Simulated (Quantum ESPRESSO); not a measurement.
## SrW (Pm-3m): what goes wrong in a phonon run

Wanted: the program's answer to mistakes in the inputs for SrW (Pm-3m).

Program: Quantum ESPRESSO 7.5. Level of theory: DFT LDA, scalar-relativistic, plane waves, PseudoDojo norm-conserving pseudopotentials. Results are calculated unless marked as measured.

This is a report of a sequence of runs, with most program output left out.

The structure was built from a prototype and need not be the compound's stable phase.

### Step 1. Starting point

Symmetry: Pm-3m, No. 221, cubic system. The conventional cell has a = 3.563 Å, b = 3.563 Å, c = 3.563 Å, α = 90.00°, β = 90.00°, γ = 90.00°. Nearest to Sr lie 8 W at 3.09 Å. W has 8 Sr at 3.09 Å nearest. Farther neighbours are not listed.

### Step 2. Ground state

Perturbation theory inherits every error of the wavefunctions, so the threshold is set near the limit of the arithmetic. Occupations are smeared.

File scf.in:

```
&control
   calculation = 'scf'
   prefix = 'x'
   outdir = './tmp'
   pseudo_dir = './pseudo'
   tprnfor = .true.
   tstress = .true.
/
&system
   ibrav = 0
   nat = 2
   ntyp = 2
   ecutwfc = 70.0
   occupations = 'smearing'
   smearing = 'mp'
   degauss = 0.02
/
&electrons
   conv_thr = 1.0d-12
   mixing_beta = 0.7
   electron_maxstep = 100
/
ATOMIC_SPECIES
 Sr     87.6200  Sr.upf
 W     183.8400  W.upf
CELL_PARAMETERS angstrom
     3.563210108    0.000000000    0.000000000
     0.000000000    3.563210108    0.000000000
     0.000000000    0.000000000    3.563210108
ATOMIC_POSITIONS crystal
 Sr     0.000000000   0.000000000   0.000000000
 W      0.500000000   0.500000000   0.500000000
K_POINTS automatic
 8 8 8 0 0 0
```

Run with:

```console
> OMP_NUM_THREADS=1 mpirun -n 4 pw.x -nk 4 -in scf.in > scf.out
```

Run time: 9.3 s. Hardware: 4 MPI ranks of Arm Neoverse V1, shared host; 37 s of CPU time.

Numbers from this step:

```
volume per atom   : 22.62 Å³
pressure          : 0.004 GPa
gap on the k-mesh : 0 eV
```

The cell stands at 0.004 GPa, close enough for phonons.

### Step 3. Phonons on a q mesh

Linear response treats each wavevector in the unit cell, with no supercell; the 2×2×2 mesh fixes the range of the force constants to be had.

File ph.in:

```
phonons
&inputph
   prefix = 'x'
   outdir = './tmp'
   fildyn = 'x.dyn'
   tr2_ph = 1.0d-18
   alpha_mix(1) = 0.4
   nmix_ph = 8
   ldisp = .true.
   nq1 = 2
   nq2 = 2
   nq3 = 2
/
```

Run with:

```console
> OMP_NUM_THREADS=1 mpirun -n 4 ph.x -nk 4 -in ph.in > ph.out
```

The job ended after 12 min (4 MPI ranks).

Numbers from this step:

- largest acoustic frequency at the zone centre before the sum rule: -0.77 cm⁻¹
- highest optical zone-centre mode (no LO-TO term): 169.4 cm⁻¹
- lowest optical zone-centre mode: 169.4 cm⁻¹
- lowest mode on the q mesh (acoustic ones at the zone centre apart): -123.8 cm⁻¹

Frequencies (cm⁻¹) at each irreducible wavevector; negative means imaginary. Frequencies by wavevector:

```
 q (fractions)  star  mode 1  mode 2  mode 3  mode 4  mode 5  mode 6
         0 0 0     1   -0.77   -0.77   -0.77   169.4   169.4   169.4
      0 0 -0.5     3    -110   77.16   77.16   128.5   128.5     170
   0 -0.5 -0.5     3  -123.8  -123.8   89.65   91.91   173.9   173.9
-0.5 -0.5 -0.5     1  -107.9  -107.9  -107.9   148.7   148.7   148.7
```

The acoustic modes at Γ come out as far as 0.8 cm⁻¹ from zero, where they should vanish, a small numerical error.

### Step 4. Response at one wavevector: a needlessly tight threshold

A fault is put into the input on purpose.

It starts from a fresh copy of the ground state of step 2.

File ph.in:

```
phonons
&inputph
   prefix = 'x'
   outdir = './tmp'
   fildyn = 'b.dyn'
   tr2_ph = 1.0d-30
   alpha_mix(1) = 0.4
   nmix_ph = 8
   niter_ph = 50
/
0.500000000000 0.000000000000 0.000000000000
```

The job ended after 4 min (4 MPI ranks).

The run was cut off at its time limit.

The fault: a needlessly tight threshold.

The extra iterations cost time; the tr2_ph of the sound run is enough.

### Step 5. Ground state: a cutoff far too low

Edit scf.in of step 2 so:

```diff
@@ -12,3 +12,3 @@
    ntyp = 2
-   ecutwfc = 70.0
+   ecutwfc = 6.0
    occupations = 'smearing'
@@ -18,5 +18,5 @@
 &electrons
-   conv_thr = 1.0d-12
+   conv_thr = 1.0d-10
    mixing_beta = 0.7
-   electron_maxstep = 100
+   electron_maxstep = 60
 /
```

Run with:

```console
> OMP_NUM_THREADS=1 mpirun -n 4 pw.x -nk 4 -in scf.in > scf.out
```

The job ended after 0.89 s (4 MPI ranks).

The program raised no error, yet the settings are not those of a careful run.

The fault: a cutoff far too low; the pressure is -865.0 GPa against 0.004 GPa in the sound run.

The basis can't describe the potentials; the cutoff belongs at or above the value recommended for the files.

### Step 6. Response at one wavevector: a cutoff far too low

The response is run on the faulty ground state of the step before.

It starts from a fresh copy of the ground state of step 5.

Edit ph.in of step 4 so:

```diff
@@ -5,3 +5,3 @@
    fildyn = 'b.dyn'
-   tr2_ph = 1.0d-30
+   tr2_ph = 1.0d-18
    alpha_mix(1) = 0.4
```

Run with:

```console
> OMP_NUM_THREADS=1 mpirun -n 4 ph.x -nk 4 -in ph.in > ph.out
```

Run time: 5.7 s. Hardware: 4 MPI ranks.

The run ended normally, but on settings that are not sound.

The fault: a cutoff far too low; the modes run from -181 to 237 cm⁻¹, where the sound run has -110 to 170 cm⁻¹.

The basis can't describe the potentials; the cutoff belongs at or above the value recommended for the files.

### Step 7. Summary of results

* A needlessly tight threshold (ph.x): cut off at the time limit
* A cutoff far too low (pw.x): ran to the end; the pressure is -865.0 GPa against 0.004 GPa in the sound run
* A cutoff far too low (ph.x): ran to the end; the modes run from -181 to 237 cm⁻¹, where the sound run has -110 to 170 cm⁻¹

**Reading.** It runs on without an error for a cutoff far too low; there the results, not the exit status, have to be read. With a needlessly tight threshold the run met its time limit without a result.

[Host names and launcher messages were left out of these logs when they were recorded.]

[Logs are printed without paths, hosts, clocks, repeated set-up lines and the standing remarks that a program may print on its own settings, such as how far it seeks lower states.]

[Hosts, paths, dates, database ids (printed as entryN), source tags and the programs' standing remarks are cut or masked in the printed files.]
